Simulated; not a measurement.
# Calculated records

```
! title: CrI3 monolayer in a perpendicular field
! method: plane-wave DFT, PBE-D3(BJ), built-in PAW (and 1 further level or step)
! program: unnamed code
! settings of one run: cutoff 420 eV, 12×12×1 k-mesh, smearing width 0.02585 eV, collinear spin, 1 layers, stack CrI3 monolayer, starting moments -0.05 -0.05 -0.05 2.93 2.93 -0.05 -0.05 -0.05 μB
! cost: 4 runs, 14 min in all on 4 threads of Arm Neoverse V2, shared host (the runs of this entry)
! notes: The run is spin-polarised, with a total moment of 6.00 μB a cell (absolute 7.16). The program’s warnings: stability check not made and xc potential rough in thin density. Semilocal functionals give gaps that are too small, and excitons are not included. Spin-orbit coupling is left out, which matters for the bands of elements this heavy.
! gap without field: 1.28 eV
! ionisation energy, upper face: 5.67 eV
! electron affinity, upper face: 4.39 eV
! equivalent conductor thickness, atoms held: 5.36 Å
CELL_PARAMETERS angstrom
6.83714 0.00000 0.00000
-3.41857 5.92114 0.00000
0.00000 0.00000 21.12706
ATOMIC_POSITIONS crystal
I 0.64862 0.00000 0.42599
I 0.00000 0.64862 0.42599
I 0.35138 0.35138 0.42599
Cr 0.33333 0.66667 0.50000
Cr 0.66667 0.33333 0.50000
I 0.35138 0.00000 0.57401
I 0.00000 0.35138 0.57401
I 0.64862 0.64862 0.57401
```

[Logs are printed without paths, hosts, clocks, repeated set-up lines and the standing remarks that a program may print on its own settings, such as how far it seeks lower states.]

[Hosts, paths, dates, database ids (printed as entryN), source tags and the programs' standing remarks are cut or masked in the printed files.]

[Maps of the electrostatic potential energy from the program leave out the sawtooth potential of an applied field or a dipole correction, so their vacuum need not be flat; planar profiles and work functions include it.]
